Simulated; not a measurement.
## The stack of 1T-TaO2 under 2H-WSSe, shifted by a third of the diagonal between two gates

Aim: screening and gap of the neutral stack of 1T-TaO2 under 2H-WSSe, shifted by a third of the diagonal between oppositely charged gates.

Main program and level: unnamed code; plane-wave DFT, PBE-D3(BJ), built-in PAW.

Report form: the programs' logs are mostly left out.

## 1. The structure

The cell holds 6 atoms: 2 O, 1 Ta, 1 Se, 1 W and 1 S. Its edges and angles: a = 3.217 Å, b = 3.217 Å, c = 49.157 Å, α = 90.0°, β = 90.0°, γ = 120.0°. Regions: layer 1: 1T-TaO2, 3 atoms (2 O and 1 Ta); layer 2: 2H-WSSe, 3 atoms (1 Se, 1 W and 1 S). Vacuum lies along c.

## 2. Relaxation

The starting cell is a guess, so the in-plane lattice and the atoms are relaxed first, with the slab cut off from its images along the normal.

input.yaml reads:

```yaml
crystal:
  lattice:
    - [3.217245, 0.0, 0.0]
    - [-1.6086225, 2.7862159002, 0.0]
    - [0.0, 0.0, 49.1573824675]
  atoms:
    - { symbol: O, position: [0.6666666667, 0.3333333333, 0.4078736294] }
    - { symbol: Ta, position: [0.0, 0.0, 0.4328197264], spin: 1.0 }
    - { symbol: O, position: [0.3333333333, 0.6666666667, 0.4577658233] }
    - { symbol: Se, position: [0.6666666667, 0.3333333333, 0.5187942965] }
    - { symbol: W, position: [0.3333333333, 0.6666666667, 0.5576637367] }
    - { symbol: S, position: [0.6666666667, 0.3333333333, 0.5921263706] }
  periodic: [true, true, false]
magnetization:
  spin_polarized: true
kpoints:
  mp_grid: { grid: [12, 12, 1] }
hamiltonian:
  xc: pbe
  dispersion: d3bj
scf:
  occupations: { method: fermi_dirac, width: 0.05 }
  convergence: { dr2_threshold: 1.0e-09 }
relax:
  f_tol: 0.004
  max_steps: 90
  cell: {}
output:
  write_potential: true
  write_density: true
  volumetric_format: npy
```

Launch:

```
$ dft run input.yaml --threads 4 --pin off --max-ram 12288MiB --backend cpu --events-out ev --progress --plain --runs-dir out
```

Run time: 8.9 min. Hardware: 4 threads of Arm Neoverse V1, shared host; peak memory 1.1 GiB; 35 min of CPU time.

The steps of the relaxation:

```tsv
step	energy less that of the first step (eV)	largest force component (eV/Å)	volume (Å³)
1	0.0000	2.8488	440.64
2	-1.1264	1.1968	428.86
3	-1.2212	0.3138	415.22
4	-1.2256	0.1622	419.71
5	-1.2346	0.0838	420.67
6	-1.2363	0.0155	419.72
7	-1.2363	0.0144	420.15
8	-1.2365	0.1100	420.90
9	-1.2402	0.2117	423.72
10	-1.2430	0.1008	427.40
11	-1.2441	0.0325	426.55
12	-1.2441	0.0172	426.55
13	-1.2441	0.0009	426.58
14*	-1.2396	0.0011	426.58
15	-1.2397	0.0031	426.24
16*	-1.2396	0.0031	426.24
```

Relaxation steps marked * repeat the geometry before them on a plane-wave basis chosen anew for their cell, so energy and pressure can jump there.

Forces are held to the 6 operations that the run works with; a distortion that breaks them can't arise in this run.

```tsv
cell as run	before	after	change
a (Å)	3.217	3.164	-1.6 %
b (Å)	3.217	3.164	-1.6 %
```

The atoms that moved most (Å, along periodic axes as changes of fractional coordinates times the final cell, across vacuum about the mean position):

```tsv
atom	dx	dy	dz	length
O1	0.000	0.000	0.449	0.449
S6	0.000	0.000	-0.382	0.382
W5	0.000	0.000	-0.251	0.251
Ta2	0.000	0.000	0.241	0.241
Se4	0.000	0.000	-0.078	0.078
O3	0.000	0.000	0.022	0.022
```

The relaxed structure:

```xyz
6
Lattice="3.1642 0.0000 0.0000 -1.5821 2.7403 0.0000 0.0000 0.0000 49.1574" Properties=species:S:1:pos:R:3
O     1.5821    0.9134   20.4987
Ta    0.0000    0.0000   21.5169
O     0.0000    1.8269   22.5244
Se    1.5821    0.9134   25.4245
W     0.0000    1.8269   27.1620
S     1.5821    0.9134   28.7257
```

This step gave:

| Property | Result |
| --- | --- |
| energy at zero smearing | -27828.5706 eV |
| total moment | 0.9906 μB |
| site moments | 0.04078, 0.4036, 0.04066, 6.61e-4, 0.001486, 2.69e-4 μB |

Site moment by atom:

```tsv
atom	site moment (μB)
O1	0.041
Ta2	0.404
O3	0.041
Se4	0.001
W5	0.001
S6	0.000
```

The lattice constant a goes from 3.217 to 3.164 Å.

## 3. Gated layer, displacement field 0

The slab is cut off from its images along the normal. Two sheets of opposite charge stand for the gates, so the stack stays neutral in a displacement field; barriers ahead of the sheets keep electrons from leaking to them. The uncharged case sets the zero.

The cell differs from the one that the last finished run ended in (c 49.157 → 47.327 Å).

input.yaml reads:

```yaml
crystal:
  lattice:
    - [3.1642148838, 0.0, 0.0]
    - [-1.5821074419, 2.7402904724, 0.0]
    - [0.0, 0.0, 47.327070595]
  atoms:
    - { symbol: O, position: [0.6666666667, 0.3333333333, 0.4130828246], spin: 0.04 }
    - { symbol: Ta, position: [0.0, 0.0, 0.4345966863], spin: 0.4 }
    - { symbol: O, position: [0.3333333333, 0.6666666667, 0.4558850291], spin: 0.04 }
    - { symbol: Se, position: [0.6666666667, 0.3333333333, 0.5171635391] }
    - { symbol: W, position: [0.3333333333, 0.6666666667, 0.5538752158] }
    - { symbol: S, position: [0.6666666667, 0.3333333333, 0.5869171754] }
  periodic: [true, true, false]
  symmetry: { detect: true }
magnetization:
  spin_polarized: true
kpoints:
  mp_grid: { grid: [30, 30, 1] }
  band_path:
    path: [[0, 0, 0], [0.5, 0, 0], [0.33333333, 0.33333333, 0], [0, 0, 0]]
    npoints: 16
hamiltonian:
  xc: pbe
  dispersion: d3bj
scf:
  occupations: { method: fermi_dirac, width: 0.02585 }
  convergence: { dr2_threshold: 1.0e-10 }
output:
  forces: true
  eigenvalues: true
  dos: { projected: true, e_range: [-3, 3], de: 0.01 }
  write_potential: true
  write_density: true
  volumetric_format: npy
  elf: true
external_charges:
  - { charge: 0, barrier: 10, axis: 3, height: 30.277, sigma: 0.25 }
  - { charge: 0, barrier: 10, axis: 3, height: 17.05, sigma: 0.25 }
```

It took 4.1 min on 4 threads; peak memory 2 GiB.

Numbers from this step:

```
energy at zero smearing                                                             : -27828.5336 eV
total moment                                                                        : 0.9998 μB
site moments                                                                        : 0.04226, 0.4064, 0.04205, 6.80e-4, 0.001542, 2.79e-4 μB
potential beyond the upper barrier and gate, less the barrier, from the Fermi level : 5.041 eV
```

Running mean over a fixed 2.5 Å (it still follows the layers) of the planar mean; beyond a gate it holds the 10 eV model barrier. Table of electron's electrostatic potential energy less the Fermi level by z:

```tsv
z (Å)	electron's electrostatic potential energy less the Fermi level (eV)
4	14.4
5	14.4
6	14.4
7	14.4
8	14.4
9	14.4
10	14.4
11	14.4
12	14.4
13	14.4
14	14.4
15	14.4
16	13.5
17	9.57
18	4.60
19	-3.10
20	-11.9
21	-12.7
22	-4.53
23	0.131
24	-2.46
25	-8.39
26	-11.1
27	-11.2
28	-4.10
29	1.58
30	8.68
31	12.9
32	15.0
33	15.0
34	15.0
35	15.0
36	15.0
37	15.0
38	15.0
39	15.0
40	15.0
41	15.0
42	15.0
43	15.0
```

The density of states has structure finer than the step of the table below, so its rows give means over 0.1 eV, whole bins alone (the curve runs from -3 to 1.99 eV). Peaks (eV: height): total -2.79: 9.35, -1.17: 6.83, 0.34: 4.84, 1.30: 8.01, 1.35: 4.64, 1.56: 4.86, 1.71: 4.56; up -2.79: 4.48, -1.17: 3.44, -0.40: 3.22, -0.23: 3.82, 0.85: 3.44, 1.30: 7.14, 1.35: 3.02; down -2.79: 4.88, -1.17: 3.39, 0.34: 4.39, 0.68: 2.62, 1.50: 3.74, 1.71: 3.57, 1.95: 2.79.

Density of states against energy, zero at the Fermi level; means over each step; values in states/eV a cell:

```tsv
energy (eV)	total	up	down
-2.9	2.66	1.38	1.29
-2.8	6.07	3.03	3.05
-2.7	3.20	1.59	1.61
-2.6	2.27	1.13	1.14
-2.5	2.11	1.05	1.05
-2.4	2.36	1.18	1.18
-2.3	2.45	1.23	1.21
-2.2	3.34	1.67	1.67
-2.1	2.17	1.08	1.09
-2.0	2.04	1.02	1.02
-1.9	2.79	1.39	1.40
-1.8	2.40	1.20	1.20
-1.7	2.02	1.01	1.01
-1.6	1.97	0.981	0.984
-1.5	1.02	0.503	0.513
-1.4	1.05	0.527	0.524
-1.3	1.96	0.986	0.976
-1.2	4.31	2.17	2.14
-1.1	3.59	1.79	1.80
-1.0	2.70	1.35	1.34
-0.9	2.36	1.18	1.17
-0.8	2.14	1.05	1.10
-0.7	0.722	0.362	0.359
-0.6	1.10	0.836	0.264
-0.5	1.46	1.32	0.138
-0.4	2.46	2.46	0
-0.3	1.77	1.77	0
-0.2	2.43	2.43	0
-0.1	1.26	1.26	0
0.0	0.924	0.924	0
0.1	0.776	0.730	0.0456
0.2	1.46	0.411	1.05
0.3	2.74	0.463	2.28
0.4	2.56	0.517	2.04
0.5	1.96	0.581	1.38
0.6	2.00	0.704	1.30
0.7	2.64	0.929	1.71
0.8	2.72	1.76	0.955
0.9	3.02	2.49	0.533
1.0	1.67	1.21	0.461
1.1	1.74	0.954	0.788
1.2	4.00	3.25	0.748
1.3	5.44	4.33	1.11
1.4	3.97	2.10	1.87
1.5	4.15	1.30	2.85
1.6	3.66	1.18	2.49
1.7	3.84	1.03	2.81
1.8	3.38	1.10	2.28
1.9	3.02	1.11	1.90
```

Projected DOS per atom over height of the atomic layer and energy from the Fermi level. Layers: O Ta O Se W S from below.

Values in states/eV, 22 rows by 6 columns, each cell a mean:
```
0.09 1.06 0.09 0.38 1.24 0.20
0.12 1.33 0.12 0.55 1.31 0.28
0.18 2.14 0.18 0.42 0.83 0.22
0.31 3.02 0.32 0.07 0.15 0.03
0.21 1.77 0.20 0.01 0.01 0.00
0.26 2.10 0.25 0.00 0.02 0.00
0.21 1.56 0.20 0.00 0.01 0.00
0.22 1.85 0.22 0.00 0.01 0.00
0.08 0.71 0.08 0.00 0.00 0.00
0.14 1.42 0.14 0.01 0.02 0.00
0.19 1.56 0.19 0.01 0.02 0.00
0.06 0.34 0.06 0.08 0.42 0.05
0.00 0.01 0.00 0.26 1.32 0.45
0.00 0.01 0.00 0.64 1.93 0.82
0.00 0.00 0.00 0.53 1.06 0.57
0.00 0.00 0.00 0.42 0.64 0.29
0.00 0.00 0.01 0.84 0.92 0.43
0.00 0.00 0.00 0.93 0.87 0.46
0.00 0.00 0.01 1.06 0.74 0.93
0.00 0.00 0.01 0.89 0.46 0.80
0.01 0.00 0.01 1.31 0.67 1.20
0.01 0.00 0.02 1.00 1.20 1.26
```
Columns: height of the atomic layer (Å) from 19.6 to 27.8 (not evenly spaced); rows upwards: energy from the Fermi level (eV) from -2.98 to 1.97.

Projected DOS per atom, spin up over height of the atomic layer and energy from the Fermi level. Layers: O Ta O Se W S from below.

Ten even steps from '0' (0.00 states/eV) to '9' (2.43 states/eV), each cell a mean:
```
000020
000120
040010
191000
050000
040000
010000
010000
020000
050000
060000
010000
000020
000131
000121
000010
000110
000110
000211
000101
000212
000222
```
Columns: height of the atomic layer (Å) from 19.6 to 27.8 (not evenly spaced); rows upwards: energy from the Fermi level (eV) from -2.98 to 1.97.

Projected DOS per atom, spin down over height of the atomic layer and energy from the Fermi level. Layers: O Ta O Se W S from below.

Ten even steps from '0' (0.00 states/eV) to '9' (1.47 states/eV), each cell a mean:
```
070130
080140
070120
030000
030000
070000
070000
191000
000000
000000
000000
000010
000041
000262
000131
000120
000231
000321
000323
000312
000424
000344
```
Columns: height of the atomic layer (Å) from 19.6 to 27.8 (not evenly spaced); rows upwards: energy from the Fermi level (eV) from -2.98 to 1.97.

Deep bands are left out, so band numbers here count from the lowest band kept and differ from the log's. The electronic bands at the labelled points (eV, zero at the Fermi level; # counts the bands kept):

```tsv
point	up #13	up #14	up #15	up #16	down #13	down #14	down #15	down #16
Γ	-0.79	-0.47	-0.47	0.90	-0.79	0.31	0.31	1.82
halfway	-1.41	-0.43	0.69	1.18	-1.41	0.29	1.41	1.56
M	-1.26	-0.62	0.93	1.48	-1.25	0.15	1.71	2.23
halfway	-0.82	-0.29	0.84	1.28	-0.81	0.53	1.54	1.94
K	-0.51	-0.23	1.02	1.05	-0.47	0.68	1.60	1.62
halfway	-1.17	0.16	0.22	1.27	-1.17	0.76	1.04	1.31
Γ	-0.79	-0.47	-0.47	0.90	-0.79	0.31	0.31	1.82
```

Force by atom:

```tsv
atom	x (eV/Å)	y (eV/Å)	z (eV/Å)	size
O1	0.0000	0.0000	0.0118	0.0118
Ta2	0.0000	0.0000	0.0121	0.0121
O3	0.0000	0.0000	-0.0016	0.0016
Se4	0.0000	0.0000	0.0026	0.0026
W5	0.0000	0.0000	-0.0121	0.0121
S6	0.0000	0.0000	-0.0817	0.0817
```

Spin density in the ca plane at fractional y = 0.333, with atoms of O and Se and S within 0.2 Å of it.

Values in units of 1e-2 e/Å³, 5 rows by 16 columns, each cell a mean:
```
0.0 0.4 0.8 1.9 1.3 0.1 0.0 0.0 0.0 0.0 0.0 0.0 0.0 0.0 0.0 0.0
0.0 1.7 6.0 0.5 0.7 0.0 0.0 0.0 0.0 0.0 0.0 0.0 0.0 0.0 0.0 0.0
0.0 0.5 0.9 1.8 1.2 0.0 0.0 0.0 0.0 0.0 0.0 0.0 0.0 0.0 0.0 0.0
0.0 0.2 2.9 5.1 1.9 0.3 0.0 0.0 0.0 0.0 0.0 0.0 0.0 0.0 0.0 0.0
0.0 0.2 3.1 5.4 1.9 0.3 0.0 0.0 0.0 0.0 0.0 0.0 0.0 0.0 0.0 0.0
```
Columns run along c (16.0 Å, from fractional 0.37 to 0.70 of the cell), rows up along a (3.2 Å). Atoms in or near the plane, at fractional coordinates: O at (0.41, 0.67), Se at (0.52, 0.67), S at (0.59, 0.67).

ELF in the ca plane at fractional y = 0.333, with atoms of O and Se and S within 0.2 Å of it. It is the smooth field of the valence electrons, not physical close to the nuclei.

Ten even steps from '0' (0.00) to '9' (0.93), each cell a mean:
```
00025787411121003788777422478899863100000000
00257877741000006996467522576479986200000000
00258845752000017984136522572059996300000000
00147888731100006997567522586589985200000000
00024676311222002788776422368888752000000000
00001221121354200244553223234543210000000000
00000001232355300011221133212210000000000000
00001232121244200345654222235654310000000000
```
Columns run along c (16.0 Å, from fractional 0.37 to 0.70 of the cell), rows up along a (3.2 Å). Atoms in or near the plane, at fractional coordinates: O at (0.41, 0.67), Se at (0.52, 0.67), S at (0.59, 0.67).

Electrostatic potential energy in the ca plane at fractional y = 0.333, with atoms of O and Se and S within 0.2 Å of it. With pseudopotentials it is smooth inside the atoms' cores, unlike the true potential.

Ten even steps from '0' (-40 eV) to '9' (10 eV), each cell a mean:
```
87777755555667777753335666653246778899999999
87777300466677777634433666630003778899999999
87777100266777777535543567610102678899999999
87777301466677777633433666630004778899999999
87777765555667777754345655664346778899999999
87777765433567777776666543566777778899999999
87777765323467777777776532467777778899999999
87777765434567777776666544566677778899999999
```
Columns run along c (16.0 Å, from fractional 0.37 to 0.70 of the cell; values clipped at the 3rd and 97th percentile), rows up along a (3.2 Å). Atoms in or near the plane, at fractional coordinates: O at (0.41, 0.67), Se at (0.52, 0.67), S at (0.59, 0.67).

There is no gap.

## 4. Gated layer, displacement field 0.543 V/nm

input.yaml, as its differences from that of step 3:

```diff
@@ -30,3 +30,2 @@
   eigenvalues: true
-  dos: { projected: true, e_range: [-3, 3], de: 0.01 }
   write_potential: true
@@ -34,5 +33,6 @@
   volumetric_format: npy
-  elf: true
 external_charges:
   - { charge: 0, barrier: 10, axis: 3, height: 30.277, sigma: 0.25 }
+  - { charge: -0.002601, axis: 3, height: 31.777, sigma: 0.33 }
   - { charge: 0, barrier: 10, axis: 3, height: 17.05, sigma: 0.25 }
+  - { charge: 0.002601, axis: 3, height: 15.55, sigma: 0.33 }
```

Wall time 4 min (4 threads); peak memory 2.1 GiB; 16 min of CPU time.

Numbers from this step:

| Item | Value |
| --- | --- |
| energy at zero smearing | -27828.5314 eV |
| site moments | 0.04213, 0.4064, 0.04219, 6.99e-4, 0.001528, 2.84e-4 μB |
| potential beyond the upper barrier and gate, less the barrier, from the Fermi level | 5.273 eV |

Deep bands are left out, so band numbers here count from the lowest band kept and differ from the log's. The electronic bands at the labelled points (eV, zero at the Fermi level; # counts the bands kept):

```tsv
point	up #13	up #14	up #15	up #16	down #13	down #14	down #15	down #16
Γ	-0.73	-0.47	-0.47	0.90	-0.72	0.31	0.31	1.82
halfway	-1.35	-0.43	0.69	1.18	-1.35	0.29	1.41	1.62
M	-1.19	-0.62	0.93	1.48	-1.19	0.15	1.71	2.23
halfway	-0.76	-0.29	0.84	1.28	-0.75	0.53	1.54	1.94
K	-0.46	-0.22	1.02	1.06	-0.41	0.68	1.62	1.64
halfway	-1.11	0.16	0.22	1.30	-1.10	0.76	1.04	1.37
Γ	-0.73	-0.47	-0.47	0.90	-0.72	0.31	0.31	1.82
```

Force by atom:

```tsv
atom	x (eV/Å)	y (eV/Å)	z (eV/Å)	size
O1	0.0000	0.0000	-0.0065	0.0065
Ta2	0.0000	0.0000	0.0466	0.0466
O3	0.0000	0.0000	-0.0181	0.0181
Se4	0.0000	0.0000	0.0047	0.0047
W5	0.0000	0.0000	-0.0147	0.0147
S6	0.0000	0.0000	-0.0795	0.0795
```

There is no gap.

Of the bands kept, 2 cross the Fermi level on this path, both spins counted.

## 5. Gated layer, displacement field 1.09 V/nm

input.yaml, as its differences from that of step 4:

```diff
@@ -35,4 +35,4 @@
   - { charge: 0, barrier: 10, axis: 3, height: 30.277, sigma: 0.25 }
-  - { charge: -0.002601, axis: 3, height: 31.777, sigma: 0.33 }
+  - { charge: -0.005203, axis: 3, height: 31.777, sigma: 0.33 }
   - { charge: 0, barrier: 10, axis: 3, height: 17.05, sigma: 0.25 }
-  - { charge: 0.002601, axis: 3, height: 15.55, sigma: 0.33 }
+  - { charge: 0.005203, axis: 3, height: 15.55, sigma: 0.33 }
```

Run time: 3.6 min. Hardware: 4 threads; peak memory 2.1 GiB.

Deep bands are left out, so band numbers here count from the lowest band kept and differ from the log's. Electronic bands along the path, in eV, zero at the Fermi level; # counts the bands kept:

```tsv
point	up #13	up #14	up #15	up #16	down #12	down #13	down #14	down #15
Γ	-0.66	-0.47	-0.47	0.89	-1.38	-0.65	0.31	0.31
halfway	-1.28	-0.43	0.69	1.18	-1.71	-1.28	0.29	1.41
M	-1.13	-0.62	0.93	1.48	-1.32	-1.13	0.15	1.71
halfway	-0.70	-0.29	0.84	1.28	-2.66	-0.69	0.53	1.54
K	-0.41	-0.20	1.02	1.06	-2.86	-0.35	0.68	1.62
halfway	-1.04	0.16	0.22	1.31	-1.81	-1.04	0.77	1.04
Γ	-0.66	-0.47	-0.47	0.89	-1.38	-0.65	0.31	0.31
```

There is no gap.

Of the bands kept, 2 cross the Fermi level on this path, both spins counted.

## 6. Gated layer, displacement field 2.17 V/nm

input.yaml, as its differences from that of step 5:

```diff
@@ -30,2 +30,3 @@
   eigenvalues: true
+  dos: { projected: true, e_range: [-3, 3], de: 0.01 }
   write_potential: true
@@ -33,6 +34,7 @@
   volumetric_format: npy
+  elf: true
 external_charges:
   - { charge: 0, barrier: 10, axis: 3, height: 30.277, sigma: 0.25 }
-  - { charge: -0.005203, axis: 3, height: 31.777, sigma: 0.33 }
+  - { charge: -0.010405, axis: 3, height: 31.777, sigma: 0.33 }
   - { charge: 0, barrier: 10, axis: 3, height: 17.05, sigma: 0.25 }
-  - { charge: 0.005203, axis: 3, height: 15.55, sigma: 0.33 }
+  - { charge: 0.010405, axis: 3, height: 15.55, sigma: 0.33 }
```

The job ended after 3.8 min (4 threads; peak memory 2.1 GiB; 15 min of CPU time).

The density of states has structure finer than the step of the table below, so its rows give means over 0.1 eV, whole bins alone (the curve runs from -3 to 1.99 eV). Peaks (eV: height): total -2.61: 4.52, -2.55: 7.85, -0.91: 6.90, -0.53: 4.53, 0.34: 4.83, 1.20: 5.02, 1.30: 6.92; up -2.55: 4.00, -0.91: 3.43, -0.40: 3.63, -0.17: 2.91, 0.85: 3.41, 1.20: 4.29, 1.30: 6.08; down -2.53: 4.02, -0.91: 3.47, 0.34: 4.39, 0.70: 2.13, 1.50: 2.71, 1.71: 3.38, 1.87: 2.91.

The density of states by energy, zero at the Fermi level; means over each step; values in states/eV a cell:

```tsv
energy (eV)	total	up	down
-2.9	1.48	0.738	0.740
-2.8	1.44	0.718	0.721
-2.7	2.20	1.10	1.10
-2.6	4.04	2.01	2.02
-2.5	5.32	2.64	2.68
-2.4	2.53	1.26	1.27
-2.3	2.15	1.08	1.08
-2.2	2.17	1.09	1.08
-2.1	2.23	1.12	1.12
-2.0	3.09	1.56	1.53
-1.9	2.66	1.32	1.34
-1.8	2.06	1.03	1.04
-1.7	2.53	1.27	1.26
-1.6	2.58	1.29	1.29
-1.5	2.22	1.11	1.11
-1.4	1.93	0.971	0.963
-1.3	1.53	0.755	0.780
-1.2	0.811	0.405	0.405
-1.1	1.36	0.683	0.677
-1.0	2.65	1.33	1.31
-0.9	4.65	2.33	2.32
-0.8	3.02	1.52	1.50
-0.7	2.52	1.27	1.25
-0.6	2.85	1.72	1.13
-0.5	2.73	1.94	0.794
-0.4	3.18	2.87	0.308
-0.3	2.00	1.76	0.238
-0.2	2.25	2.23	0.0264
-0.1	1.32	1.32	0
0.0	0.927	0.927	0
0.1	0.778	0.730	0.0480
0.2	1.46	0.411	1.05
0.3	2.74	0.459	2.28
0.4	2.54	0.517	2.03
0.5	1.96	0.580	1.38
0.6	2.00	0.703	1.29
0.7	2.55	0.930	1.62
0.8	2.72	1.76	0.954
0.9	3.04	2.49	0.544
1.0	1.66	1.20	0.453
1.1	1.72	0.949	0.774
1.2	3.92	3.20	0.726
1.3	4.89	4.05	0.840
1.4	2.18	1.09	1.10
1.5	2.13	0.294	1.84
1.6	2.67	0.719	1.95
1.7	3.48	0.902	2.58
1.8	3.80	1.22	2.59
1.9	3.58	1.02	2.56
```

There is no gap.

(Part 1 of 2 ends here.)

[Logs are printed without paths, hosts, clocks, repeated set-up lines and the standing remarks that a program may print on its own settings, such as how far it seeks lower states.]

[Hosts, paths, dates, database ids (printed as entryN), source tags and the programs' standing remarks are cut or masked in the printed files.]

[Maps of the electrostatic potential energy from the program leave out the sawtooth potential of an applied field or a dipole correction, so their vacuum need not be flat; planar profiles and work functions include it.]

[The density of states shown here was stored with 400 of the rows of the run's finer table, so its peaks can read low, often by over a quarter, or be missed, and its means over a window can be off by a tenth or more.]
